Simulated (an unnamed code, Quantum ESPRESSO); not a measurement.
# Os(0001), 4 layers, one monolayer of O on fcc sites: vacuum level and surface dipole, part 2 of 6

Wanted: work functions and the surface dipole of Os(0001), 4 layers, one monolayer of O on fcc sites at several levels, with their cost.

Quantum ESPRESSO 7.5; plane-wave DFT, PBE, GBRV ultrasoft pseudopotentials; geometry and cross-check by the unnamed code with PAW datasets.

So far. Step 2 (Geometry from the unnamed code): The relaxation lowers the energy by 34 meV an atom. Held were the atoms numbered 1 and 2; the forces quoted are those on the free ones.

## Step 3: Ground state

The two faces differ, so the slab has a dipole. tefield with eamp = 0 and dipfield cancel the false field of the periodic images; the ramp (emaxpos, eopreg) must lie in the vacuum. pw.x drops all symmetry for this, which costs k-points.

Level of this step: plane-wave DFT, PBE, GBRV ultrasoft pseudopotentials (Quantum ESPRESSO 7.5).

scf.in

```
&control
  prefix = 'scf'
  outdir = './out'
  pseudo_dir = './pseudo'
  calculation = 'scf'
  tprnfor = .true.
  tefield = .true.
  dipfield = .true.
/
&system
  ibrav = 0
  nat = 5
  ntyp = 2
  ecutwfc = 40
  ecutrho = 200
  occupations = 'smearing'
  smearing = 'mv'
  degauss = 0.02
  edir = 3
  emaxpos = 0.97
  eopreg = 0.04
  eamp = 0.0
/
&electrons
  conv_thr = 1e-07
  mixing_beta = 0.4
  electron_maxstep = 120
  mixing_mode = 'local-TF'
/
ATOMIC_SPECIES
  Os  190.2300  os_pbe_v1.2.uspp.F.UPF
  O   15.9990  o_pbe_v1.2.uspp.F.UPF
CELL_PARAMETERS angstrom
  2.74000000001769 0.00000000000000 0.00000000000000
  1.37000000000884 2.37290960638468 0.00000000000000
  0.00000000000000 0.00000000000000 25.48969000000000
ATOMIC_POSITIONS crystal
  Os  0.666666666667 0.666666666667 0.325621849500
  Os  -0.000000000000 -0.000000000000 0.410488711300
  Os  0.666666666667 0.666666666667 0.494808591534
  Os  -0.000000000000 -0.000000000000 0.585138688730
  O   0.333333333333 0.333333333333 0.634974045330
K_POINTS automatic
  12 12 1 0 0 0
```

Launch:

```bash
> OMP_NUM_THREADS=1 mpirun -n 4 pw.x -nk 4 -in scf.in > scf.out
```

Log:

```text
Program PWSCF v.7.5 starts
[citation notice left out]

     Parallel version (MPI & OpenMP), running on       4 processor cores
     Number of MPI processes:                 4
     Threads/MPI process:                     1

     MPI processes distributed on     1 nodes
[...]
Current dimensions of program PWSCF are:
     Max number of different atomic species (ntypx) = 10
     Max number of k-points (npk) =  40000
     Max angular momentum in pseudopotentials (lmaxx) =  4
     Presently no symmetry can be used with electric field

     K-points division:     npool     =       4
     Subspace diagonalization in iterative solution of the eigenvalue problem:
     a serial algorithm will be used

     G-vector sticks info
     --------------------
     sticks:   dense  smooth     PW     G-vecs:    dense   smooth      PW
     Sum         367     301    109                53443    38353    7735

     Using Slab Decomposition

     bravais-lattice index     =            0
     lattice parameter (alat)  =       5.1778  a.u.
     unit-cell volume          =    1118.3891 (a.u.)^3
     number of atoms/cell      =            5
     number of atomic types    =            2
     number of electrons       =        70.00
     number of Kohn-Sham states=           42
     kinetic-energy cutoff     =      40.0000  Ry
     charge density cutoff     =     200.0000  Ry
     scf convergence threshold =      1.0E-07
     mixing beta               =       0.4000
     number of iterations used =            8  local-TF  mixing
     Exchange-correlation= SLA  PW   PBE  PBE
                           (   1   4   3   4   0   0   0)

     celldm(1)=   5.177850  celldm(2)=   0.000000  celldm(3)=   0.000000
     celldm(4)=   0.000000  celldm(5)=   0.000000  celldm(6)=   0.000000

     crystal axes: (cart. coord. in units of alat)
               a(1) = (   1.000000   0.000000   0.000000 )
               a(2) = (   0.500000   0.866025   0.000000 )
               a(3) = (   0.000000   0.000000   9.302807 )

     reciprocal axes: (cart. coord. in units 2 pi/alat)
               b(1) = (  1.000000 -0.577350  0.000000 )
               b(2) = (  0.000000  1.154701  0.000000 )
               b(3) = (  0.000000  0.000000  0.107494 )

     PseudoPot. # 1 for Os read from file:
     ./pseudo/os_pbe_v1.2.uspp.F.UPF
     Pseudo is Ultrasoft + core correction, Zval = 16.0
     Generated by new atomic code, or converted to UPF format
     Using radial grid of  983 points,  8 beta functions with:
                l(1) =   0
                l(2) =   0
                l(3) =   1
                l(4) =   1
                l(5) =   2
                l(6) =   2
                l(7) =   3
                l(8) =   3
     Q(r) pseudized with  8 coefficients,  rinner =    1.150   1.150   1.150
                                                       1.150   1.150   1.150
                                                       1.150

     PseudoPot. # 2 for O  read from file:
     ./pseudo/o_pbe_v1.2.uspp.F.UPF
     Pseudo is Ultrasoft + core correction, Zval =  6.0
     Generated by new atomic code, or converted to UPF format
     Using radial grid of  737 points,  5 beta functions with:
                l(1) =   0
                l(2) =   0
                l(3) =   1
                l(4) =   1
                l(5) =   2
     Q(r) pseudized with  8 coefficients,  rinner =    0.900   0.900   0.900
                                                       0.900   0.900

     atomic species   valence    mass     pseudopotential
     Os               16.00   190.23000     Os( 1.00)
     O                 6.00    15.99900     O ( 1.00)

     No symmetry found

   Cartesian axes

     site n.     atom                  positions (alat units)
         1        Os     tau(   1) = (   1.0000000   0.5773503   3.0291971  )
         2        Os     tau(   2) = (   0.0000000   0.0000000   3.8186971  )
         3        Os     tau(   3) = (   1.0000000   0.5773503   4.6031086  )
         4        Os     tau(   4) = (   0.0000000   0.0000000   5.4434320  )
         5        O      tau(   5) = (   0.5000000   0.2886751   5.9070407  )

     number of k points=    74  Marzari-Vanderbilt smearing, width (Ry)=  0.0200
                       cart. coord. in units 2pi/alat
        k(    1) = (   0.0000000   0.0000000   0.0000000), wk =   0.0138889
        k(    2) = (   0.0000000   0.0962250   0.0000000), wk =   0.0277778
        k(    3) = (   0.0000000   0.1924501   0.0000000), wk =   0.0277778
        k(    4) = (   0.0000000   0.2886751   0.0000000), wk =   0.0277778
        k(    5) = (   0.0000000   0.3849002   0.0000000), wk =   0.0277778
        k(    6) = (   0.0000000   0.4811252   0.0000000), wk =   0.0277778
        k(    7) = (   0.0000000  -0.5773503   0.0000000), wk =   0.0138889
        k(    8) = (   0.0833333  -0.0481125   0.0000000), wk =   0.0277778
        k(    9) = (   0.0833333   0.0481125   0.0000000), wk =   0.0277778
        k(   10) = (   0.0833333   0.1443376   0.0000000), wk =   0.0277778
[...]
k(   74) = (  -0.5000000  -0.2886751   0.0000000), wk =   0.0138889

     Dense  grid:    53443 G-vectors     FFT dimensions: (  24,  24, 225)

     Smooth grid:    38353 G-vectors     FFT dimensions: (  24,  24, 200)

     Initial potential from superposition of free atoms

     starting charge      67.9999, renormalised to      70.0000

     negative rho (up, down):  4.954E-01 0.000E+00

     Adding external electric field

     Computed dipole along edir(3) :
        Dipole               -1.5383 Ry au,         -3.9100 Debye
        Dipole field         -0.0173 Ry au,

        Potential amp.        1.5986 Ry
        Total length         46.2418 bohr

     Starting wfcs are   56 randomized atomic wfcs

     Self-consistent Calculation

     iteration #  1     ecut=    40.00 Ry     beta= 0.40
     Davidson diagonalization with overlap
     ethr =  1.00E-02,  avg # of iterations =  8.4

     negative rho (up, down):  5.865E-01 0.000E+00

     Adding external electric field

     Computed dipole along edir(3) :
        Dipole                2.8440 Ry au,          7.2286 Debye
        Dipole field          0.0320 Ry au,

        Potential amp.       -2.9553 Ry
        Total length         46.2418 bohr

[...]
total energy              =    -826.44347691 Ry
     estimated scf accuracy    <       0.04022389 Ry

[...]
iteration # 25     ecut=    40.00 Ry     beta= 0.40
[...]
negative rho (up, down):  4.971E-01 0.000E+00

[...]
Dipole               -0.0831 Ry au,         -0.2113 Debye
[...]
total energy              =    -826.43352343 Ry
     estimated scf accuracy    <       0.00094390 Ry

     iteration # 26     ecut=    40.00 Ry     beta= 0.40
[...]
negative rho (up, down):  4.972E-01 0.000E+00

[...]
Dipole               -0.0827 Ry au,         -0.2102 Debye
[...]
total energy              =    -826.43352137 Ry
     estimated scf accuracy    <       0.00060364 Ry

     iteration # 27     ecut=    40.00 Ry     beta= 0.40
[...]
negative rho (up, down):  4.965E-01 0.000E+00

[...]
Dipole               -0.0755 Ry au,         -0.1919 Debye
[...]
total energy              =    -826.43349053 Ry
     estimated scf accuracy    <       0.00045481 Ry

     iteration # 28     ecut=    40.00 Ry     beta= 0.40
[...]
negative rho (up, down):  4.924E-01 0.000E+00

[...]
Dipole               -0.0583 Ry au,         -0.1483 Debye
[...]
total energy              =    -826.43344952 Ry
     estimated scf accuracy    <       0.00008296 Ry

     iteration # 29     ecut=    40.00 Ry     beta= 0.40
[...]
negative rho (up, down):  4.912E-01 0.000E+00

[...]
Dipole               -0.0595 Ry au,         -0.1511 Debye
[...]
total energy              =    -826.43345986 Ry
     estimated scf accuracy    <       0.00006171 Ry

     iteration # 30     ecut=    40.00 Ry     beta= 0.40
[...]
negative rho (up, down):  4.911E-01 0.000E+00

[...]
Dipole               -0.0580 Ry au,         -0.1474 Debye
[...]
total energy              =    -826.43346344 Ry
     estimated scf accuracy    <       0.00002005 Ry

     iteration # 31     ecut=    40.00 Ry     beta= 0.40
[...]
negative rho (up, down):  4.910E-01 0.000E+00

[...]
Dipole               -0.0581 Ry au,         -0.1477 Debye
[...]
total energy              =    -826.43346354 Ry
     estimated scf accuracy    <       0.00000017 Ry

     iteration # 32     ecut=    40.00 Ry     beta= 0.40
[...]
negative rho (up, down):  4.910E-01 0.000E+00

[...]
Dipole               -0.0585 Ry au,         -0.1486 Debye
[...]
End of self-consistent calculation

          k = 0.0000 0.0000 0.0000 (  4765 PWs)   bands (ev):

   -81.8285 -81.1529 -80.8629 -80.6740 -41.2799 -40.8321 -40.8321 -40.8133
   -40.1907 -40.1487 -40.1487 -39.9020 -39.8533 -39.8532 -39.6086 -39.6086
   -14.9116  -4.5534  -3.2784  -2.4778  -1.7979  -0.1239  -0.1238   1.4758
     2.4977   2.4977   2.6620   2.7703   2.7703   3.1862   3.4554   3.4554
     3.4862   4.0049   4.0049   4.9338   4.9338   5.5995   6.2070   6.2070
     7.1455   7.1455

          k = 0.0000 0.0962 0.0000 (  4747 PWs)   bands (ev):

   -81.8246 -81.1489 -80.8594 -80.6704 -41.2693 -40.8880 -40.8444 -40.7979
   -40.2532 -40.1618 -40.1308 -39.9291 -39.8796 -39.8642 -39.6549 -39.6199
   -14.8515  -4.2930  -3.0514  -2.2326  -1.5306  -0.4648  -0.0452   1.5053
     2.1732   2.4926   2.6325   2.7118   2.9371   2.9518   3.3564   3.5847
     3.6169   3.8633   4.0242   4.7065   4.9123   5.2523   6.2156   6.3508
     7.1808   7.3616

          k = 0.0000 0.1925 0.0000 (  4759 PWs)   bands (ev):

   -81.8141 -81.1379 -80.8497 -80.6606 -41.2409 -41.0327 -40.8777 -40.7619
   -40.3942 -40.1972 -40.1129 -40.0442 -39.9117 -39.8942 -39.7742 -39.6505
   -14.6927  -3.5884  -2.4778  -1.6680  -0.9600  -0.8460   0.1085   1.2253
     1.5586   1.8471   2.4229   2.5920   3.1577   3.2478   3.3415   3.4566
     3.7429   3.7443   4.2581   4.4790   4.9966   5.2542   6.2229   6.6755
     7.2821   7.7730

          k = 0.0000 0.2887 0.0000 (  4771 PWs)   bands (ev):

   -81.7998 -81.1229 -80.8365 -80.6472 -41.2299 -41.1983 -40.9230 -40.7180
   -40.5769 -40.2452 -40.2040 -40.1048 -39.9792 -39.9351 -39.8894 -39.6921
   -14.4883  -2.7842  -2.1016  -1.3293  -0.7274  -0.3511   0.1709   0.7187
     1.1166   1.4291   2.0883   2.4994   2.9271   3.2435   3.3032   3.4160
     3.9243   4.4328   4.7631   5.3349   5.5473   5.6133   6.3133   7.1453
     7.4081   8.0210

          k = 0.0000 0.3849 0.0000 (  4809 PWs)   bands (ev):

   -81.7854 -81.1079 -80.8232 -80.6338 -41.4143 -41.1659 -40.9678 -40.7566
   -40.6920 -40.3398 -40.2927 -40.1590 -40.0505 -39.9758 -39.9351 -39.7334
   -14.2979  -2.7244  -1.7402  -1.1714  -0.7437  -0.4604   0.0997   0.5143
     0.8338   1.1712   2.3535   2.7490   3.0553   3.0843   3.1269   4.1928
     4.4390   5.3856   5.8997   6.1029   6.3233   6.5242   6.9209   7.5730
     7.6878   8.1906

          k = 0.0000 0.4811 0.0000 (  4813 PWs)   bands (ev):

   -81.7748 -81.0968 -80.8135 -80.6240 -41.5490 -41.1428 -41.0005 -40.8841
   -40.7067 -40.4177 -40.3272 -40.2238 -40.0732 -40.0054 -39.9552 -39.7634
   -14.1672  -2.8857  -1.5992  -1.3462  -1.0474  -0.6994  -0.0042   0.3467
     0.6348   1.2655   2.2977   2.7902   2.8945   3.6276   3.9327   4.6606
     5.5739   6.1579   6.8822   6.9974   7.3742   7.5189   7.8260   8.0012
     8.2934   8.3084

[...]
the Fermi energy is     5.6519 ev

!    total energy              =    -826.43346351 Ry
     estimated scf accuracy    <       0.00000008 Ry
     smearing contrib. (-TS)   =       0.00095658 Ry
     internal energy E=F+TS    =    -826.43442009 Ry

     The total energy is F=E-TS. E is the sum of the following terms:
     one-electron contribution =   -8584.65758636 Ry
     hartree contribution      =    4293.78173653 Ry
     xc contribution           =    -156.91891952 Ry
     ewald contribution        =    3621.36031085 Ry
     electric field correction =       0.00003840 Ry

     convergence has been achieved in  32 iterations

     negative rho (up, down):  4.910E-01 0.000E+00

     Forces acting on atoms (cartesian axes, Ry/au):

     atom    1 type  1   force =    -0.00000006   -0.00000058    0.03615845
     atom    2 type  1   force =    -0.00000018    0.00000060   -0.03529563
     atom    3 type  1   force =    -0.00000083    0.00000189   -0.00054047
     atom    4 type  1   force =     0.00000150   -0.00000274   -0.00310415
     atom    5 type  2   force =    -0.00000044    0.00000083    0.00278180

     Total force =     0.050704     Total SCF correction =     0.002067

[...]
=------------------------------------------------------------------------------=
   JOB DONE.
=------------------------------------------------------------------------------=
[key lines of the parts left out:]
Dipole field         -0.0007 Ry au,
```

Numbers from this step:

```
free energy             : -11244.2001 eV
Fermi energy            : 5.652 eV
dipole along the normal : -0.03094 e·Å
```

The run needed 32 iterations to bring the estimated error under 1e-07 Ry; the largest force on any atom, held or free, is 0.93 eV/Å.

## Step 4: Electrostatic potential

plot_num = 11 writes the bare and Hartree potential. It leaves out exchange and correlation, which fade slowly, so it flattens close to the surface.

pot.in

```
&inputpp
  prefix = 'scf'
  outdir = './out'
  filplot = 'pot.dat'
  plot_num = 11
/
```

Launch:

```bash
> OMP_NUM_THREADS=1 mpirun -n 4 pp.x -in pot.in > pot.out
```

Log:

```text
[banner, memory and clock lines left out]
Program POST-PROC v.7.5 starts

          URL

     ./out/scf.save/

     IMPORTANT: XC functional enforced from input :
     Exchange-correlation= PBE
                           (   1   4   3   4   0   0   0)
     Any further DFT definition will be discarded
     Please, verify this is what you really want

     negative rho (up, down):  4.910E-01 0.000E+00

     Adding external electric field

     Computed dipole along edir(3) :
        Dipole               -0.0585 Ry au,         -0.1486 Debye
        Dipole field         -0.0007 Ry au,

        Potential amp.        0.0607 Ry
        Total length         46.2418 bohr

     Calling punch_plot, plot_num =  11

     Adding external electric field

     Computed dipole along edir(3) :
        Dipole               -0.0585 Ry au,         -0.1486 Debye
        Dipole field         -0.0007 Ry au,

        Potential amp.        0.0607 Ry
        Total length         46.2418 bohr

     Writing data to file  pot.dat
     Message from routine chdens:
     namelist plot not found or invalid, exiting
```

This step gave:

| Quantity | Value |
| --- | --- |
| work function of the upper face | 6.338 eV |
| slope of the potential above | 4.25e-5 eV/Å |
| upper vacuum line continued to the top atoms, over the Fermi level | 6.338 eV |
| work function of the lower face | 5.477 eV |
| slope of the potential below | -1.48e-4 eV/Å |
| lower vacuum line continued to the bottom atoms, over the Fermi level | 5.476 eV |

The potential energy, planar mean oscillates, so the rows of the table below give means over windows of 1.13 Å about each position, cut where the curve ends. Its maxima inside the range that stand out by 2 % of the span (Å: eV): 8.3: -10.6, 9.4: -2.74, 10.4: -11.2, 11.6: -3.04, 12.6: -11.0, 13.7: -1.66, 15.0: -12.0, 15.7: -9.69, 20.6: 6.34. Its minima: 7.9: -13.6, 8.7: -14.0, 10.1: -14.4, 10.9: -14.5, 12.2: -14.2, 13.0: -14.2, 14.5: -15.0, 15.3: -15.7, 16.1: -10.9.

Electrostatic potential energy of an electron, with the sawtooth; zero at the Fermi level. Potential energy, planar mean against z; means over each step:

```csv
z (Å),"potential energy, planar mean (eV)"
0.56,5.50
1.69,5.48
2.82,5.48
3.95,5.48
5.08,5.45
6.21,4.96
7.34,-3.24
8.47,-11.9
9.60,-7.60
10.73,-11.8
11.86,-8.32
12.99,-10.7
14.12,-7.65
15.25,-13.1
16.38,-4.77
17.52,5.94
18.64,6.33
19.77,6.34
20.90,6.34
22.04,6.34
23.16,6.34
24.29,6.33
```

Electrostatic potential energy in the ca plane at fractional y = 0.667, with atoms of Os within 0.2 Å of it. With pseudopotentials it is smooth inside the atoms' cores, unlike the true potential.

Ten even steps from '0' (-37 eV) to '9' (6 eV), each cell a mean:
```
40004776667740004777667899999999999999999999
13841688788604832788778899999999999999999999
07960688888607960688888899999999999999999999
21621687778612612788778899999999999999999999
52015776567751025776567889999999999999999999
87667864246876678874235789999999999999999999
88778863036887778863025789999999999999999999
76567864246876567875236789999999999999999999
```
Columns run along c (16.0 Å, from fractional 0.30 to 0.92 of the cell; values clipped at the 3rd and 97th percentile), rows up along a (2.7 Å). Atoms in or near the plane, at fractional coordinates: Os at (0.33, 0.67), Os at (0.49, 0.67).

The vacuum is flat to 0.1 meV/Å, so its level is well defined. Inside the slab the curve depends on the local part of the pseudopotentials; only the vacuum level has a meaning of its own.

## Step 5: Planar and running averages

average.x takes the planar mean and smooths it over a window of one repeat.

avg.in

```
1
pot.dat
1.0
471
3
4.0879122446
```

Launch:

```bash
> OMP_NUM_THREADS=1 average.x < avg.in > avg.out
```

Log:

```text
[banner, memory and clock lines left out]
Program AVERAGE v.7.5 starts

          URL

     Reading header from file  pot.dat
     Reading data from file  pot.dat
     Output written to file avg.dat

[...]
```

The potential energy (planar mean) oscillates, so the rows of the table below give means over windows of 1.08 Å about each position, cut where the curve ends. Its maxima inside the range that stand out by 2 % of the span (Å: eV): 8.3: -10.5, 9.4: -2.71, 10.4: -11.2, 11.5: -3.04, 12.6: -10.9, 13.7: -1.59, 14.9: -12.0, 15.8: -9.58, 24.6: 6.34. Its minima: 7.9: -13.7, 8.7: -14.0, 10.1: -14.5, 10.9: -14.5, 12.2: -14.2, 13.0: -14.2, 14.6: -14.8, 15.4: -15.9, 16.1: -10.9.

Electrostatic potential energy of an electron, with the sawtooth; zero at the Fermi level; window 2.1632 Å. The potential energy by z; means over each step:

```csv
z (Å),planar mean (eV),running mean (eV)
0.54,5.50,5.61
1.62,5.48,5.48
2.70,5.48,5.48
3.78,5.48,5.47
4.86,5.46,5.44
5.94,5.23,4.79
7.02,1.47,-0.790
8.10,-11.7,-8.28
9.18,-7.14,-9.55
10.26,-12.4,-9.94
11.34,-7.55,-9.89
12.42,-12.2,-9.77
13.50,-6.36,-8.96
14.58,-12.0,-10.3
15.66,-12.3,-10.1
16.74,0.297,-1.07
17.82,6.22,5.55
18.90,6.34,6.32
19.98,6.34,6.34
21.06,6.34,6.34
22.14,6.34,6.34
23.22,6.34,6.34
24.30,6.33,6.24
25.38,5.99,5.95
```

Where the running mean is not flat inside, average.x's window, rounded to the grid, doesn't match the spacings there.

(Continued in part 3 of 6.)

[Logs are printed without paths, hosts, clocks, repeated set-up lines and the standing remarks that a program may print on its own settings, such as how far it seeks lower states.]

[Hosts, paths, dates, database ids (printed as entryN), source tags and the programs' standing remarks are cut or masked in the printed files.]

[Maps of the electrostatic potential energy from the unnamed code leave out the sawtooth potential of an applied field or a dipole correction, so their vacuum need not be flat; planar profiles and work functions include it.]
